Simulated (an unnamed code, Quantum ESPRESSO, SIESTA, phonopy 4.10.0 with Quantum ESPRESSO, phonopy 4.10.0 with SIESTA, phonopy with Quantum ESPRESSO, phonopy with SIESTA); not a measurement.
**Rb3TeBr (Pm-3m): zone-centre modes from displaced atoms**

Aim: the zone-centre modes of Rb3TeBr (Pm-3m) from the forces on displaced atoms, in more than one program.

Method: DFT LDA, scalar-relativistic, plane waves, JTH PAW pseudopotentials (first level), in Quantum ESPRESSO 7.5.

This is a report of a sequence of runs, with most program output left out.

The structure was built from a prototype and need not be the compound's stable phase.

## (1) The structure

The structure is cubic, space group Pm-3m (No. 221). Conventional cell: a = 7.087 Å, b = 7.087 Å, c = 7.087 Å, α = 90.00°, β = 90.00°, γ = 90.00°. Nearest to Te lie 6 Rb at 3.54 Å. Nearest to Rb lie 2 Te at 3.54 Å. Farther neighbours and most contacts between anions are not listed.

## (2) A first look

A cheap run with smearing and empty bands tells whether the crystal has a gap, which sets the smearing width and the k meshes later on.

This step: DFT LDA, scalar-relativistic, plane waves, PAW; PAW set soft_1 (unnamed code).

Input file input.yaml:

```yaml
crystal:
  lattice:
    - [7.087, 0.0, 0.0]
    - [0.0, 7.087, 0.0]
    - [0.0, 0.0, 7.087]
  atoms:
    - { symbol: Br, position: [0.0, 0.0, 0.0] }
    - { symbol: Te, position: [0.5, 0.5, 0.5] }
    - { symbol: Rb, position: [0.5, 0.5, 0.0] }
    - { symbol: Rb, position: [0.5, 0.0, 0.5] }
    - { symbol: Rb, position: [0.0, 0.5, 0.5] }
kpoints:
  mp_grid: { grid: [4, 4, 4] }
hamiltonian:
  xc: lda
  pseudopotentials: { kind: paw, paw: { folder: soft_1 }, xc_functional: pbe }
scf:
  occupations: { method: gaussian, width: 0.1 }
output:
  forces: true
  stress: true
  eigenvalues: true
```

Command:

```console
$ dft run input.yaml --threads 4 --pin off --max-ram 9216MiB --backend cpu --events-out ev --progress --plain --runs-dir out
```

Wall time 1.6 s (4 threads of Arm Neoverse V2, shared host); peak memory 0.6 GiB; 5.9 s of CPU time.

Numbers from this step:

| Quantity | Value |
| --- | --- |
| pressure | -1.145 GPa |
| gap on the k-mesh | 1.410 eV |
| volume per atom | 71.19 Å³ |

A gap of 1.4 eV opens on this mesh, so the crystal is taken as an insulator; the start stands at -1.1 GPa.

## (3) The level's own cell, Quantum ESPRESSO LDA

A level has its own equilibrium cell, which is sought here; levels that aren't relaxed below take the first one's cell. Plane waves with JTH PAW potentials: the basis doesn't move with the atoms and converges with the cutoff.

This step: DFT LDA, scalar-relativistic, plane waves, JTH PAW pseudopotentials (Quantum ESPRESSO 7.5).

Input file relax.py:

```python
import os
import numpy as np
from ase.io import read, write
from ase.calculators.espresso import Espresso, EspressoProfile
from ase.constraints import FixSymmetry
from ase.optimize import BFGS
from ase.filters import FrechetCellFilter

def calculator(label):
    return Espresso(profile=EspressoProfile(command='mpirun -n 4 pw.x -nk 4', pseudo_dir=os.path.abspath('pseudo')), directory=label,
                    pseudopotentials={'Br': 'Br.upf', 'Te': 'Te.upf', 'Rb': 'Rb.upf'}, kpts=(4, 4, 4),
                    input_data=dict(ecutwfc=54.0, ecutrho=270.0, occupations='smearing', smearing='gaussian', degauss=0.002, conv_thr=1e-10,
                                    mixing_beta=0.7, electron_maxstep=200, tprnfor=True, tstress=True, disk_io='none'))

atoms = read('POSCAR')
atoms.set_constraint(FixSymmetry(atoms, symprec=1e-3))
atoms.calc = calculator('relax')
opt = BFGS(FrechetCellFilter(atoms), trajectory='relax.traj')
if not opt.run(fmax=0.002, steps=80):
    raise RuntimeError('relaxation not converged')
print('cell', atoms.cell.cellpar().round(4), 'volume per atom', round(atoms.get_volume() / len(atoms), 4))
```

Input file POSCAR:

```
Br Te Rb
 1.0000000000000000
     7.0869999999999997    0.0000000000000000    0.0000000000000000
     0.0000000000000000    7.0869999999999997    0.0000000000000000
     0.0000000000000000    0.0000000000000000    7.0869999999999997
 Br  Te  Rb 
   1   1   3
Direct
  0.0000000000000000  0.0000000000000000  0.0000000000000000
  0.5000000000000000  0.5000000000000000  0.5000000000000000
  0.5000000000000000  0.5000000000000000  0.0000000000000000
  0.5000000000000000  0.0000000000000000  0.5000000000000000
  0.0000000000000000  0.5000000000000000  0.5000000000000000
```

Command:

```console
$ python relax.py
```

Step by step:

```
step  energy less that of the first step (eV)  volume (Å³)
   1                                   0.0000       355.95
   2                                  -0.0103       354.45
   3                                  -0.2107       314.37
   4                                  -0.2312       294.75
   5                                  -0.2328       298.89
   6                                  -0.2328       298.63
```

```
conventional cell, symmetrised  before  after   change
                         a (Å)   7.087  6.684   -5.7 %
                         b (Å)   7.087  6.684   -5.7 %
                         c (Å)   7.087  6.684   -5.7 %
              volume (Å³/atom)   71.19  59.73  -16.1 %
```

Final coordinates:

```
CELL_PARAMETERS angstrom
6.68416 0.00000 0.00000
0.00000 6.68416 0.00000
0.00000 0.00000 6.68416
ATOMIC_POSITIONS crystal
Br 0.00000 0.00000 0.00000
Te 0.50000 0.50000 0.50000
Rb 0.50000 0.50000 0.00000
Rb 0.50000 0.00000 0.50000
Rb 0.00000 0.50000 0.50000
```

Numbers from this step:

```
volume per atom : 59.73 Å³
```

The cutoff is raised for this step, since the stress converges more slowly than the forces and a low one would shrink the cell.

## (4) Forces on displaced atoms, Quantum ESPRESSO LDA (own cell)

At the zone centre all cells move alike, so single atoms of the unit cell are moved, by 0.02 Å along the few directions that symmetry leaves unlike.

Input file forces.py:

```python
import os
import numpy as np
from ase.io import read, write
from ase.calculators.espresso import Espresso, EspressoProfile
from glob import glob

def calculator(label):
    return Espresso(profile=EspressoProfile(command='mpirun -n 4 pw.x -nk 4', pseudo_dir=os.path.abspath('pseudo')), directory=label,
                    pseudopotentials={'Br': 'Br.upf', 'Te': 'Te.upf', 'Rb': 'Rb.upf'}, kpts=(4, 4, 4),
                    input_data=dict(ecutwfc=40.0, ecutrho=200.0, occupations='smearing', smearing='gaussian', degauss=0.002, conv_thr=1e-10,
                                    mixing_beta=0.7, electron_maxstep=200, tprnfor=True, tstress=False, disk_io='none'))

forces = []
for name in sorted(glob('POSCAR-*')):
    atoms = read(name, format='vasp')
    atoms.calc = calculator(name.replace('POSCAR', 'disp'))
    forces.append(atoms.get_forces())
    print(name, 'energy', round(atoms.get_potential_energy(), 6), 'eV  largest force', round(float(abs(forces[-1]).max()), 5), 'eV/A', flush=True)
np.save('forces.npy', np.array(forces))
```

Input file POSCAR:

```
Br Te Rb
 1.0000000000000000
     6.6841599000000000    0.0000000000000000    0.0000000000000000
     0.0000000000000000    6.6841599000000000    0.0000000000000000
     0.0000000000000000    0.0000000000000000    6.6841599000000000
 Br  Te  Rb 
   1   1   3
Direct
  0.0000000000000000  0.0000000000000000  0.0000000000000000
  0.5000000000000000  0.5000000000000000  0.5000000000000000
  0.5000000000000000  0.5000000000000000  0.0000000000000000
  0.5000000000000000  0.0000000000000000  0.5000000000000000
  0.0000000000000000  0.5000000000000000  0.5000000000000000
```

Input file displace.py:

```python
import phonopy
from phonopy.interface.calculator import read_crystal_structure, write_supercells_with_displacements

cell, info = read_crystal_structure('POSCAR', interface_mode='vasp')
ph = phonopy.Phonopy(cell, supercell_matrix=[1, 1, 1], primitive_matrix='P')
ph.generate_displacements(distance=0.02)
write_supercells_with_displacements('vasp', ph.supercell, ph.supercells_with_displacements)
ph.save('phonopy_disp.yaml')
print(len(ph.supercells_with_displacements), 'displaced supercells of', len(ph.supercell), 'atoms')
```

Command:

```console
$ python displace.py
$ python forces.py
```

The largest force components lie between 0.0068 and 0.069 eV/Å. The forces are taken at 40 Ry, well under the cutoff of the relaxation, so they carry a larger basis error.

## (5) From forces to phonons, Quantum ESPRESSO LDA (own cell)

Forces over shifts give the constants, symmetry fills in the rest, and the drift of the forces is removed so that the acoustic modes vanish at Γ.

Input file phonons.py:

```python
import numpy as np
import phonopy

ph = phonopy.load('phonopy_disp.yaml', produce_fc=False, is_nac=False)
f = np.load('forces.npy')
ph.forces = f - f.mean(axis=1, keepdims=True)
ph.produce_force_constants()
ph.symmetrize_force_constants()
ph.run_qpoints([[0, 0, 0]])
print('THz', np.round(ph.qpoints.frequencies[0], 3))
ph.set_irreps([0, 0, 0], degeneracy_tolerance=0.05)
ph.show_irreps()
```

Command:

```console
$ python phonons.py
```

Numbers from this step:

* highest optical zone-centre mode (no LO-TO term): 140.4 cm⁻¹
* lowest optical zone-centre mode: -49.43 cm⁻¹

No LO-TO term; unit eigenvectors of the mass-weighted matrix. Modes at Γ, with each element's share of the kinetic energy (negative means imaginary):

```
mode  frequency (cm⁻¹)  symmetry  Br %  Te %  Rb %
   1             -49.4       T1u    60     1    40
   2             -49.4       T1u    60     1    40
   3             -49.4       T1u    60     1    40
   4             -30.8       T2u     0     0   100
   5             -30.8       T2u     0     0   100
   6             -30.8       T2u     0     0   100
   7               0.0       T1u    17    28    55
   8               0.0       T1u    17    28    55
   9               0.0       T1u    17    28    55
  10              40.8       T1u    23    37    40
  11              40.8       T1u    23    37    40
  12              40.8       T1u    23    37    40
  13             140.4       T1u     0    34    66
  14             140.4       T1u     0    34    66
  15             140.4       T1u     0    34    66
```

Displacements in mode 3 (-49.4 cm⁻¹), the largest set to 1:
```
Br1  0.00 -0.66  1.00
Te2  0.00 -0.06  0.09
Rb3  0.00  0.37  0.04
Rb4  0.00 -0.02 -0.56
Rb5  0.00  0.37 -0.56
```

Displacements in mode 14 (140.4 cm⁻¹), the largest set to 1:
```
Br1  0.00  0.00 -0.01
Te2  0.00  0.20 -0.59
Rb3  0.00  0.02  1.00
Rb4  0.00 -0.34 -0.05
Rb5  0.00  0.02 -0.05
```

The lowest optical mode at Γ is imaginary, 49i cm⁻¹.

## (6) Displaced cells, SIESTA LDA TZP

Strictly confined atomic orbitals (TZP) keep the basis small; forces then carry an error of the basis and a ripple from the real-space grid.

This step: DFT LDA, numerical atomic orbitals (TZP), PseudoDojo norm-conserving pseudopotentials converted to PSML (SIESTA 5.4.2).

Input file forces.py:

```python
import os
import numpy as np
from ase.io import read, write
from ase.units import Rydberg
from ase.calculators.siesta import Siesta
from ase.calculators.siesta.parameters import Species
from glob import glob

def calculator(label):
    return Siesta(label='siesta', directory=label, command='mpirun -n 4 siesta < PREFIX.fdf > PREFIX.out', xc='PW92', basis_set='TZP',
                  energy_shift=0.02 * Rydberg, mesh_cutoff=800 * Rydberg, spin='non-polarized', pseudo_path=os.path.abspath('pseudo'), symlink_pseudos=True,
                  species=[Species(symbol=e, basis_set='TZP', pseudopotential=e + '.psml') for e in ['Br', 'Te', 'Rb']],
                  fdf_arguments={'kgrid.MonkhorstPack': ['4 0 0 0.0', '0 4 0 0.0', '0 0 4 0.0'], 'SCF.DM.Tolerance': 1e-6, 'MaxSCFIterations': 200, 'SCF.MustConverge': True,
                                 'ElectronicTemperature': '0.01 eV', 'SCF.Mixer.Weight': 0.2, 'SCF.Mixer.History': 8, 'Diag.ParallelOverK': True,
                                 'Grid.CellSampling': ['0.5 0.5 0.0', '0.5 0.0 0.5', '0.0 0.5 0.5']})

forces = []
for name in sorted(glob('POSCAR-*')):
    atoms = read(name, format='vasp')
    atoms.calc = calculator(name.replace('POSCAR', 'disp'))
    forces.append(atoms.get_forces())
    print(name, 'energy', round(atoms.get_potential_energy(), 6), 'eV  largest force', round(float(abs(forces[-1]).max()), 5), 'eV/A', flush=True)
np.save('forces.npy', np.array(forces))
```

POSCAR is that of step 4.

displace.py is that of step 4.

Command:

```console
$ python displace.py
$ python forces.py
```

Numbers from this step:

```
net force left over, by displaced cell : 1.00e-5, 4.00e-5, 0 eV/Å
```

The largest force components lie between 0.012 and 0.084 eV/Å.

## (7) From forces to phonons, SIESTA LDA TZP

phonons.py is that of step 5.

Command:

```console
$ python phonons.py
```

Numbers from this step:

| Item | Value |
| --- | --- |
| highest optical zone-centre mode (no LO-TO term) | 153.6 cm⁻¹ |
| lowest optical zone-centre mode | -61.16 cm⁻¹ |

No LO-TO term; unit eigenvectors of the mass-weighted matrix. Modes at Γ, with each element's share of the kinetic energy (negative means imaginary):

```
mode  frequency (cm⁻¹)  symmetry  Br %  Te %  Rb %
   1             -61.2       T1u    66     0    34
   2             -61.2       T1u    66     0    34
   3             -61.2       T1u    66     0    34
   4             -43.3       T2u     0     0   100
   5             -43.3       T2u     0     0   100
   6             -43.3       T2u     0     0   100
   7               0.0       T1u    17    28    55
   8               0.0       T1u    17    28    55
   9               0.0       T1u    17    28    55
  10              49.2       T1u    16    38    45
  11              49.2       T1u    16    38    45
  12              49.2       T1u    16    38    45
  13             153.6       T1u     0    34    66
  14             153.6       T1u     0    34    66
  15             153.6       T1u     0    34    66
```

The highest optical mode goes from 140 cm⁻¹ in the first level to 154 cm⁻¹ in the same cell.

## (8) Side by side: Quantum ESPRESSO LDA JTH PAW 40 (own cell) and SIESTA LDA TZP

Both runs label their modes, so like is set beside like.

Worked out from the results:

```yaml
root_mean_square_difference: 11.6 cm⁻¹
largest_difference: 13.23 cm⁻¹
```

Optical modes, paired by symmetry label. Frequencies side by side, by row:

```
q (reciprocal lattice)  mode  Quantum ESPRESSO LDA JTH PAW 40 (own cell) (cm⁻¹)  SIESTA LDA TZP (cm⁻¹)
                 0 0 0     1                                             -49.43                 -61.16
                 0 0 0     2                                             -49.43                 -61.16
                 0 0 0     3                                             -49.43                 -61.16
                 0 0 0     4                                              -30.8                 -43.27
                 0 0 0     5                                              -30.8                 -43.27
                 0 0 0     6                                              -30.8                 -43.27
                 0 0 0    10                                              40.83                  49.22
                 0 0 0    11                                              40.83                  49.22
                 0 0 0    12                                              40.83                  49.22
                 0 0 0    13                                              140.4                  153.6
                 0 0 0    14                                              140.4                  153.6
                 0 0 0    15                                              140.4                  153.6
```

The largest difference on the solved modes is 13.2 cm⁻¹, 9.4 % of the first level's highest frequency, on a mode that goes from 140 to 154 cm⁻¹.

## (9) The ladder

Results are set side by side.

Optical modes at the zone centre, no LO-TO term. Levels:

```
                                     level  volume (Å³/atom)  highest (cm⁻¹)  median (cm⁻¹)  lowest optical (cm⁻¹)  imaginary modes
Quantum ESPRESSO LDA JTH PAW 40 (own cell)             59.73           140.4              5                  -49.4                6
                            SIESTA LDA TZP             59.73           153.6              3                  -61.2                6
```

The highest mode spans 140.4 to 153.6 cm⁻¹ over the rows.

## (10) Outcome

```
space group after relaxation                                                : Pm-3m
highest and lowest optical mode, Quantum ESPRESSO LDA JTH PAW 40 (own cell) : 140 and -49 cm⁻¹
highest and lowest optical mode, SIESTA LDA TZP                             : 154 and -61 cm⁻¹
highest optical zone-centre mode (no LO-TO term) (first level)              : 140.4 cm⁻¹
```

In words: With Quantum ESPRESSO LDA the optical modes of Rb3TeBr at the zone centre run from 49i to 140 cm⁻¹, so the structure is a saddle point at this level. Without the LO-TO term the highest polar mode is the transverse one. In the first level's cell, SIESTA LDA TZP misses Quantum ESPRESSO LDA JTH PAW 40 by 8.3 % of its highest frequency (root mean square). Imaginary modes count as negative numbers here; near zero a small change of the force constants moves a frequency far, so these shares overstate differences in soft modes and another measure could rank the levels otherwise. Every level has imaginary modes at the zone centre, so this structure is a saddle point. No LO-TO term was added to the displaced-cell results, so polar modes near Γ lack their splitting. These are harmonic frequencies at zero temperature: anharmonic shifts and linewidths and thermal expansion are left out. Spin-orbit coupling is left out, which can matter for the heavy elements here. The unnamed code's run uses PAW files made for PBE under another functional. The structure is a hypothetical one, built on a prototype.

[Host names and launcher messages were left out of these logs when they were recorded.]

[Logs are printed without paths, hosts, clocks, repeated set-up lines and the standing remarks that a program may print on its own settings, such as how far it seeks lower states.]

[Hosts, paths, dates, database ids (printed as entryN), source tags and the programs' standing remarks are cut or masked in the printed files.]
